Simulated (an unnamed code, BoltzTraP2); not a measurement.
# Band extrema and thermoelectric coefficients of NaTlF2 (invented, alpha-NaFeO2 type)

Aim: where do the bands of NaTlF2 (invented, alpha-NaFeO2 type) have their extrema, how heavy are electrons and holes, and what Seebeck coefficient follows?

Program: the unnamed code. Level of theory: DFT PBE, scalar-relativistic, plane waves, PAW. Results are calculated unless marked as measured.

Most raw output is cut from this account.

## (1) The starting structure

Symmetry: R-3m, No. 166, trigonal system. The conventional cell has a = 3.663 Å, b = 3.663 Å, c = 17.944 Å, α = 90.00°, β = 90.00°, γ = 120.00°. Nearest to Na lie 6 F at 2.59 Å. Nearest to Tl lie 6 F at 2.59 Å. Nearest to F lie 3 Na at 2.59 Å and 3 Tl at 2.59 Å. Farther neighbours and most contacts between anions are not listed.

## (2) A first look on a coarse mesh

A coarse mesh with broad smearing shows cheaply whether there is a gap and how far the cell is from rest. The later settings follow from it.

Contents of input.yaml:

```yaml
crystal:
  lattice:
    - [1.831407, 1.057363, 5.981349]
    - [-1.831407, 1.057363, 5.981349]
    - [0.0, -2.114726, 5.981349]
  atoms:
    - { symbol: Na, position: [1.0, 0.0, 0.0] }
    - { symbol: Tl, position: [0.5, 0.5, 0.5] }
    - { symbol: F, position: [0.25, 0.25, 0.25] }
    - { symbol: F, position: [0.75, 0.75, 0.75] }
kpoints:
  mp_grid: { grid: [6, 6, 6] }
hamiltonian:
  xc: pbe
scf:
  occupations: { method: gaussian, width: 0.1 }
output:
  forces: true
  stress: true
  eigenvalues: true
```

Launch:

```
$ dft run input.yaml --threads 2 --pin off --max-ram 5120MiB --backend cpu --events-out ev --progress --plain --runs-dir out
```

Wall time 1 s (2 threads of Arm Neoverse V2, shared host); peak memory 0.34 GiB.

Numbers from this step:

```yaml
free_energy: -14549.9368 eV
pressure: 4.946 GPa
energy_per_atom: -3637.4842 eV
volume_per_atom: 17.37 Å³
vbm_k: 0, 0.3333, -0.3333
cbm_k: -0.5, -0.5, -0.5
gap_on_the_ground_state_mesh: 2.066 eV
direct_gap_on_the_ground_state_mesh: 3.438 eV
```

Force by atom:

```
atom  x (eV/Å)  y (eV/Å)  z (eV/Å)  size
 Na1      0.00      0.00      0.00  0.00
 Tl2      0.00      0.00      0.00  0.00
  F3      0.00      0.00      1.54  1.54
  F4      0.00      0.00     -1.54  1.54
```

The cell starts compressed (4.9 GPa), and the mesh shows a gap of 2.07 eV.

## (3) Rough relaxation

The start is far from rest, so a rough relaxation on the coarse mesh comes first.

Changes to input.yaml since step 2:

```diff
@@ -20 +20,6 @@
   eigenvalues: true
+relax:
+  adjacent_minimum: "off"
+  f_tol: 0.05
+  max_steps: 80
+  cell: { stress_tol: 0.5 }
```

Wall time 6 s (2 threads); peak memory 0.36 GiB.

Relaxation path:

```
step  energy less that of the first step (eV)  largest force component (eV/Å)  pressure (GPa)  volume (Å³)
   1                                   0.0000                          1.5408            4.95        69.50
   2                                  -0.4037                          0.3868           -0.62        72.98
   3                                  -0.4654                          0.0812           -0.34        70.42
   4                                  -0.4678                          0.0214           -0.12        70.17
  5*                                  -0.4709                          0.0215           -0.04        70.17
```

Relaxation steps marked * repeat the geometry before them on a plane-wave basis chosen anew for their cell, so energy and pressure can jump there.

The run keeps the 12 symmetry operations that it works with, so distortions that break them were not tested.

```
conventional cell, symmetrised  before   after  change
                         a (Å)   3.663   3.625  -1.0 %
                         b (Å)   3.663   3.625  -1.0 %
                         c (Å)  17.944  18.496  +3.1 %
              volume (Å³/atom)   17.37   17.54  +1.0 %
```

The atoms that moved most (Å, as changes of fractional coordinates times the final cell):

```
atom     dx     dy      dz  length
  F4  0.000  0.000  -0.301   0.301
  F3  0.000  0.000   0.301   0.301
```

The relaxed structure:

```xyz
4
Lattice="1.8126 1.0465 6.1654 -1.8126 1.0465 6.1654 0.0000 -2.0930 6.1654" Properties=species:S:1:pos:R:3 pbc="T T T"
Na    1.8126    1.0465    6.1654
Tl    0.0000    0.0000    9.2481
F     0.0000    0.0000    4.9254
F     0.0000    0.0000   13.5708
```

Numbers from this step:

```
free energy                         : -14550.4077 eV
pressure                            : -0.04450 GPa
energy per atom                     : -3637.6019 eV
volume per atom                     : 17.54 Å³
VBM k                               : 0.1667, -0.5, -0.1667
CBM k                               : 0, -0.5, -0.5
gap on the ground-state mesh        : 2.900 eV
direct gap on the ground-state mesh : 3.161 eV
```

The relaxation ends with a largest force component of 0.021 eV/Å and a pressure of -0.04 GPa.

## (4) Relaxation

Band edges move by tens of meV for each per cent of volume, so cell and ions are relaxed before anything is read from the bands.

Contents of input.yaml:

```yaml
crystal:
  lattice:
    - [1.8125518596, 1.046477304, 6.165415357]
    - [-1.8125518596, 1.046477304, 6.165415357]
    - [0.0, -2.0929546081, 6.165415357]
  atoms:
    - { symbol: Na, position: [1.0, 0.0, 0.0] }
    - { symbol: Tl, position: [0.5, 0.5, 0.5] }
    - { symbol: F, position: [0.2662931719, 0.2662931719, 0.2662931719] }
    - { symbol: F, position: [0.7337068281, 0.7337068281, 0.7337068281] }
kpoints:
  mp_grid: { grid: [9, 9, 9] }
hamiltonian:
  xc: pbe
scf:
  occupations: { method: gaussian, width: 0.02 }
output:
  forces: true
  stress: true
  eigenvalues: true
  write_density: true
  write_potential: true
  elf: true
  volumetric_format: npy
relax:
  adjacent_minimum: "off"
  f_tol: 0.005
  max_steps: 80
  cell: { stress_tol: 0.05 }
```

The job ended after 21 s (2 threads; peak memory 0.42 GiB; 41 s of CPU time).

Step by step:

```
step  energy less that of the first step (eV)  largest force component (eV/Å)  pressure (GPa)  volume (Å³)
   1                                   0.0000                          0.0216           -0.04        70.17
   2                                  -0.0017                          0.0206            0.07        69.99
   3                                  -0.0015                          0.0095           -0.10        70.16
   4                                  -0.0018                          0.0016           -0.02        70.05
  5*                                  -0.0017                          0.0016           -0.02        70.05
   6                                  -0.0019                          0.0002            0.00        70.00
  7*                                  -0.0017                          0.0002           -0.01        70.00
```

Relaxation steps marked * repeat the geometry before them on a plane-wave basis chosen anew for their cell, so energy and pressure can jump there.

Forces are held to the 12 operations that the run works with; a distortion that breaks them can't arise in this run.

```
conventional cell, symmetrised  before   after  change
                         a (Å)   3.625   3.600  -0.7 %
                         b (Å)   3.625   3.600  -0.7 %
                         c (Å)  18.496  18.709  +1.2 %
              volume (Å³/atom)   17.54   17.50  -0.2 %
```

Final coordinates:

```xyz
4
Lattice="1.8001 1.0393 6.2364 -1.8001 1.0393 6.2364 0.0000 -2.0785 6.2364" Properties=species:S:1:pos:R:3 pbc="T T T"
Na    1.8001    1.0393    6.2364
Tl    0.0000    0.0000    9.3547
F     0.0000    0.0000    4.9763
F     0.0000    0.0000   13.7330
```

Numbers from this step:

```yaml
free_energy: -14550.4094 eV
pressure: -0.005893 GPa
energy_per_atom: -3637.6024 eV
volume_per_atom: 17.50 Å³
vbm_k: 0.1111, 0.4444, -0.2222
cbm_k: 0, 0.4444, -0.4444
gap_on_the_ground_state_mesh: 3.015 eV
direct_gap_on_the_ground_state_mesh: 3.214 eV
```

ELF in the ac plane of the conventional cell at fractional y = 0.000, with atoms of Na and Tl and F within 0.2 Å of it. It is the smooth field of the valence electrons, not physical close to the nuclei.

Values, 24 rows by 14 columns, each cell a mean:
```
0.45 0.46 0.37 0.15 0.05 0.11 0.17 0.19 0.15 0.07 0.06 0.22 0.43 0.47
0.06 0.04 0.03 0.06 0.15 0.28 0.36 0.39 0.34 0.23 0.10 0.03 0.03 0.05
0.01 0.02 0.04 0.07 0.10 0.12 0.13 0.14 0.13 0.11 0.08 0.06 0.03 0.02
0.03 0.05 0.11 0.20 0.28 0.32 0.34 0.35 0.34 0.31 0.25 0.17 0.08 0.04
0.14 0.12 0.10 0.14 0.22 0.30 0.35 0.36 0.34 0.27 0.19 0.13 0.11 0.13
0.69 0.67 0.57 0.37 0.17 0.10 0.11 0.12 0.11 0.12 0.24 0.45 0.62 0.68
0.65 0.74 0.78 0.65 0.37 0.11 0.03 0.01 0.04 0.19 0.48 0.72 0.78 0.71
0.55 0.51 0.39 0.22 0.08 0.02 0.02 0.02 0.02 0.03 0.11 0.28 0.45 0.53
0.04 0.03 0.02 0.02 0.04 0.06 0.07 0.07 0.07 0.05 0.03 0.02 0.03 0.04
0.07 0.06 0.04 0.06 0.14 0.28 0.39 0.41 0.36 0.24 0.12 0.06 0.05 0.06
0.35 0.34 0.29 0.20 0.13 0.11 0.14 0.16 0.13 0.12 0.16 0.23 0.31 0.34
0.09 0.15 0.30 0.40 0.35 0.23 0.11 0.07 0.14 0.28 0.38 0.38 0.23 0.12
0.17 0.22 0.34 0.38 0.32 0.20 0.10 0.06 0.12 0.25 0.35 0.39 0.30 0.20
0.31 0.28 0.22 0.15 0.11 0.15 0.21 0.23 0.18 0.12 0.11 0.17 0.25 0.29
0.03 0.03 0.03 0.07 0.15 0.27 0.35 0.37 0.32 0.22 0.11 0.04 0.03 0.03
0.10 0.08 0.04 0.02 0.02 0.03 0.04 0.04 0.04 0.03 0.02 0.03 0.06 0.09
0.66 0.63 0.53 0.33 0.13 0.03 0.02 0.02 0.02 0.06 0.20 0.41 0.58 0.64
0.64 0.73 0.78 0.66 0.38 0.11 0.03 0.02 0.05 0.19 0.49 0.73 0.78 0.70
0.61 0.56 0.44 0.27 0.14 0.13 0.16 0.18 0.15 0.12 0.16 0.32 0.50 0.59
0.08 0.08 0.10 0.17 0.26 0.33 0.37 0.38 0.36 0.31 0.23 0.14 0.08 0.07
0.03 0.05 0.10 0.18 0.24 0.28 0.30 0.30 0.29 0.27 0.22 0.15 0.07 0.04
0.01 0.02 0.03 0.06 0.09 0.13 0.15 0.16 0.15 0.11 0.08 0.05 0.02 0.01
0.14 0.10 0.05 0.05 0.13 0.28 0.38 0.40 0.35 0.23 0.10 0.04 0.07 0.12
0.41 0.50 0.47 0.21 0.04 0.05 0.10 0.11 0.09 0.04 0.08 0.31 0.50 0.47
```
Columns run along a (3.6 Å), rows up along c (18.7 Å), edges of the conventional cell, whose origin can differ from the input's. Atoms in or near the plane, at fractional coordinates: Na at (0.00, 0.00), Tl at (0.00, 0.50), F at (0.00, 0.27), F at (0.00, 0.73).

Electrostatic potential energy in the ac plane of the conventional cell at fractional y = 0.000, with atoms of Na and Tl and F within 0.2 Å of it. With pseudopotentials it is smooth inside the atoms' cores, unlike the true potential.

Values in eV, 24 rows by 14 columns, each cell a mean:
```
-25 -21  -6   3   7   9  10  10   9   8   6   1 -13 -23
  6   7   8   9   9  10  10  10  10  10   9   8   7   6
  8   8   8   8   8   8   7   7   7   8   8   8   8   8
  8   8   7   6   4   1  -1  -2   0   2   4   6   7   8
  9   9   8   7   5   2   0   0   1   3   5   7   8   9
-13  -8   4   9   9   8   7   7   8   8   9   8  -1 -10
-35 -30 -11   8  10   9   9   8   9   9  10   4 -20 -33
  6   7   9   9   8   7   6   6   7   8   9   9   9   7
 10  10   9   9   8   8   7   7   7   8   9   9  10  10
  9   9   9   9  10  10   9   9   9   9  10   9   9   9
 -8  -5   0   4   7   8   9   9   9   8   6   3  -2  -6
-37 -37 -34 -18  -2   5   7   7   6   3  -7 -25 -36 -37
-35 -34 -28 -13   0   5   7   8   7   4  -4 -19 -31 -35
  0   1   4   6   8   9   9  10   9   9   7   6   3   1
  9   9   9   9  10   9   9   9   9   9   9   9   9   9
 10  10   9   9   8   7   7   6   7   8   8   9  10  10
 -2   2   8   9   9   8   7   6   7   8   9   9   5   0
-38 -33 -13   7  10   9   9   9   9  10  10   3 -23 -35
 -3   1   7   9   8   7   6   6   7   8   9   9   5  -1
  9   8   7   6   4   1  -1  -2  -1   2   5   7   8   8
  8   8   7   6   5   2   1   0   1   3   5   7   7   8
  8   8   9   9   9   8   8   8   8   9   9   9   9   8
  4   5   6   8   9  10  10  10  10   9   9   7   6   4
-32 -29 -12   2   6   9  10  10   9   8   5  -1 -20 -31
```
Columns run along a (3.6 Å; values clipped at the 3rd and 97th percentile), rows up along c (18.7 Å), edges of the conventional cell, whose origin can differ from the input's. Atoms in or near the plane, at fractional coordinates: Na at (0.00, 0.00), Tl at (0.00, 0.50), F at (0.00, 0.27), F at (0.00, 0.73).

Valence density in the ac plane of the conventional cell at fractional y = 0.000, with atoms of Na and Tl and F within 0.2 Å of it. It is the smooth field of the valence electrons, not physical close to the nuclei.

Values in e/Å³, 24 rows by 14 columns, each cell a mean:
```
 7  5  1  0  0  0  0  0  0  0  0  0  2  6
 0  0  0  0  0  0  0  0  0  0  0  0  0  0
 0  0  0  0  0  0  0  0  0  0  0  0  0  0
 0  0  0  0  0  0  0  0  0  0  0  0  0  0
 0  0  0  0  0  0  0  0  0  0  0  0  0  0
 3  2  1  0  0  0  0  0  0  0  0  0  1  3
10  6  2  1  0  0  0  0  0  0  0  1  3  8
 1  0  0  0  0  0  0  0  0  0  0  0  0  1
 0  0  0  0  0  0  0  0  0  0  0  0  0  0
 0  0  0  0  0  0  0  0  0  0  0  0  0  0
 1  1  0  0  0  0  0  0  0  0  0  0  0  1
 6  5  2  1  0  0  0  0  0  0  1  2  3  5
 4  3  2  1  0  0  0  0  0  0  0  1  3  4
 0  0  0  0  0  0  0  0  0  0  0  0  0  0
 0  0  0  0  0  0  0  0  0  0  0  0  0  0
 0  0  0  0  0  0  0  0  0  0  0  0  0  0
 1  1  0  0  0  0  0  0  0  0  0  0  1  1
10  7  2  1  0  0  0  0  0  0  0  1  4  8
 1  1  0  0  0  0  0  0  0  0  0  0  1  1
 0  0  0  0  0  0  0  0  0  0  0  0  0  0
 0  0  0  0  0  0  0  0  0  0  0  0  0  0
 0  0  0  0  0  0  0  0  0  0  0  0  0  0
 0  0  0  0  0  0  0  0  0  0  0  0  0  0
11  7  2  0  0  0  0  0  0  0  0  0  4  9
```
Columns run along a (3.6 Å), rows up along c (18.7 Å), edges of the conventional cell, whose origin can differ from the input's. Atoms in or near the plane, at fractional coordinates: Na at (0.00, 0.00), Tl at (0.00, 0.50), F at (0.00, 0.27), F at (0.00, 0.73).

## (5) Tighter thresholds

The runs that follow take small differences, which need a base closer to rest than an ordinary relaxation gives.

Contents of input.yaml:

```yaml
crystal:
  lattice:
    - [1.8000578981, 1.039263912, 6.2364444443]
    - [-1.8000578981, 1.039263912, 6.2364444443]
    - [0.0, -2.0785278241, 6.2364444443]
  atoms:
    - { symbol: Na, position: [1.0, 0.0, 0.0] }
    - { symbol: Tl, position: [0.5, 0.5, 0.5] }
    - { symbol: F, position: [0.2659790413, 0.2659790413, 0.2659790413] }
    - { symbol: F, position: [0.7340209587, 0.7340209587, 0.7340209587] }
kpoints:
  mp_grid: { grid: [9, 9, 9] }
hamiltonian:
  xc: pbe
scf:
  occupations: { method: fixed }
output:
  forces: true
  stress: true
  eigenvalues: true
relax:
  adjacent_minimum: "off"
  f_tol: 0.001
  max_steps: 60
  cell: { stress_tol: 0.01 }
```

It took 8.6 s on 2 threads; peak memory 0.41 GiB; 17 s of CPU time.

Little changed from the start: no atom moved by 0.005 Å and no cell edge by 0.1 %.

Numbers from this step:

| Property | Result |
| --- | --- |
| pressure | -0.003761 GPa |
| gap on the ground-state mesh | 3.013 eV |
| direct gap on the ground-state mesh | 3.212 eV |

## (6) Band mesh and path

A mesh of 18×18×18 points at fixed density shows where the extrema lie and feeds the interpolation.

Contents of input.yaml:

```yaml
crystal:
  lattice:
    - [1.7997222304, 1.0390701142, 6.2380792868]
    - [-1.7997222304, 1.0390701142, 6.2380792868]
    - [0.0, -2.0781402284, 6.2380792868]
  atoms:
    - { symbol: Na, position: [1.0, 0.0, 0.0] }
    - { symbol: Tl, position: [0.5, 0.5, 0.5] }
    - { symbol: F, position: [0.2659761071, 0.2659761071, 0.2659761071] }
    - { symbol: F, position: [0.7340238929, 0.7340238929, 0.7340238929] }
kpoints:
  mp_grid: { grid: [9, 9, 9] }
  band_path:
    path:
      - [[0.0, 0.0, 0.0], [0.5, 0.5, 0.5], [0.81483653, 0.18516347, 0.5]]
      - [[0.5, -0.18516347, 0.18516347], [0.5, 0.0, 0.0], [0.0, 0.0, 0.0], [0.34258173, -0.34258173, 0.0]]
      - [[0.65741827, 0.0, 0.34258173], [0.5, 0.0, 0.5], [0.0, 0.0, 0.0]]
    npoints: 8
hamiltonian:
  xc: pbe
scf:
  occupations: { method: gaussian, width: 0.01 }
  n_extra_bands: 10
output:
  eigenvalues: true
  boltztrap: { nscf_kmesh: [18, 18, 18] }
checkpoint:
  read: start.run
  write: ck
  compress: false
  write_wavefunctions: false
  write_every: 100000
```

The job ended after 16 s (2 threads; peak memory 0.69 GiB).

Numbers from this step:

* free energy: -14550.4097 eV

The electronic bands at the labelled points (eV, zero at the Fermi level of the run; v1 is the highest filled band, c1 the lowest empty one):

```
     point     v4     v3     v2     v1    c1    c2    c3
         Γ  -3.06  -3.00  -3.00  -2.80  3.10  5.83  9.22
   halfway  -3.12  -2.94  -2.94  -2.28  2.49  6.83  9.23
         T  -3.15  -2.91  -2.91  -1.91  2.00  8.71  8.81
   halfway  -3.26  -3.22  -3.03  -1.91  3.71  4.50  6.58
        H2  -3.63  -3.23  -3.17  -1.54  2.58  3.10  5.87
jump to H0  -3.63  -3.23  -3.17  -1.54  2.58  3.10  5.87
   halfway  -3.50  -3.26  -3.22  -1.51  1.92  4.59  5.83
         L  -3.42  -3.21  -3.16  -1.58  1.51  5.67  6.84
   halfway  -3.14  -3.08  -3.06  -2.01  4.09  4.63  6.87
         Γ  -3.06  -3.00  -3.00  -2.80  3.10  5.83  9.22
   halfway  -3.27  -3.18  -2.95  -1.89  4.00  4.54  6.41
        S0  -3.54  -3.27  -3.16  -1.52  2.68  2.97  5.90
jump to S2  -3.54  -3.27  -3.16  -1.52  2.68  2.97  5.90
   halfway  -3.45  -3.14  -3.06  -1.72  1.69  4.99  5.61
         F  -3.36  -3.01  -3.01  -1.85  1.32  5.44  6.84
   halfway  -3.22  -2.99  -2.99  -2.01  3.93  4.49  7.29
         Γ  -3.06  -3.00  -3.00  -2.80  3.10  5.83  9.22
```

The path shows an indirect gap of 2.81 eV (valence top between H0 and L, conduction bottom at F). The least direct gap is 3.09 eV.

## (7) Locating the extrema

An extremum need not lie on a mesh point. Small steps around each candidate give slope and curvature, and a Newton step moves towards the true extremum.

input.yaml, the sections that differ from step 6:

```yaml
kpoints:
  mp_grid: { grid: [9, 9, 9] }
output:
  eigenvalues: true
  eigenstates:
    kpoints:
      - [0.055555556, 0.388888889, -0.222222222]
      - [0.071814023, 0.372630422, -0.222222222]
      - [0.064942386, 0.398275719, -0.240995883]
      - [0.11190959, 0.445242923, -0.165868188]
      - [0.073689519, 0.384029908, -0.235497205]
      - [0.060414537, 0.370754925, -0.208947239]
      - [0.106900348, 0.417240736, -0.182373903]
      - [0.027203708, 0.337544097, -0.262070542]
      - [0.102041367, 0.4353747, -0.195648885]
      - [0.022344727, 0.355678061, -0.275345525]
      - [0.039297088, 0.405147356, -0.222222222]
      - [0.046168725, 0.379502058, -0.203448561]
      - [-0.000798479, 0.332534855, -0.278576256]
      - [0.037421592, 0.39374787, -0.208947239]
      - [0.050696575, 0.407022853, -0.235497205]
      - [0.004210763, 0.360537042, -0.262070542]
      - [0.083907403, 0.440233681, -0.182373903]
      - [0.009069744, 0.342403078, -0.248795559]
      - [0.088766384, 0.422099717, -0.16909892]
# crystal, hamiltonian, scf, checkpoint: as in step 6
```

The job ended after 2.9 s (2 threads; peak memory 0.39 GiB).

## (8) Search between mesh points

input.yaml, the sections that differ from step 7:

```yaml
output:
  eigenvalues: true
  eigenstates:
    kpoints:
      - [0.084745421, 0.431312371, -0.190324421]
      - [0.09016491, 0.425892882, -0.190324421]
      - [0.087874365, 0.434441314, -0.196582308]
      - [0.103530099, 0.450097049, -0.171539743]
      - [0.090790076, 0.42969271, -0.194749416]
      - [0.086365082, 0.425267716, -0.185899427]
      - [0.101860352, 0.440762986, -0.177041648]
      - [0.075294806, 0.41419744, -0.203607195]
      - [0.100240692, 0.446807641, -0.181466642]
      - [0.073675145, 0.420242095, -0.208032189]
      - [0.079325932, 0.43673186, -0.190324421]
      - [0.081616478, 0.428183427, -0.184066534]
      - [0.065960743, 0.412527693, -0.209109099]
      - [0.078700767, 0.432932031, -0.185899427]
      - [0.083125761, 0.437357025, -0.194749416]
      - [0.067630491, 0.421861755, -0.203607195]
      - [0.094196037, 0.448427301, -0.177041648]
      - [0.069250151, 0.4158171, -0.1991822]
      - [0.095815697, 0.442382647, -0.172616654]
# crystal, kpoints, hamiltonian, scf, checkpoint: as in step 7
```

Wall time 2.9 s (2 threads); peak memory 0.39 GiB.

(Part 1 of 3 ends here.)

[Launcher and loader lines and one remark on files are left out of these logs.]

[Logs are printed without paths, hosts, clocks, repeated set-up lines and the standing remarks that a program may print on its own settings, such as how far it seeks lower states.]

[Hosts, paths, dates, database ids (printed as entryN), source tags and the programs' standing remarks are cut or masked in the printed files.]
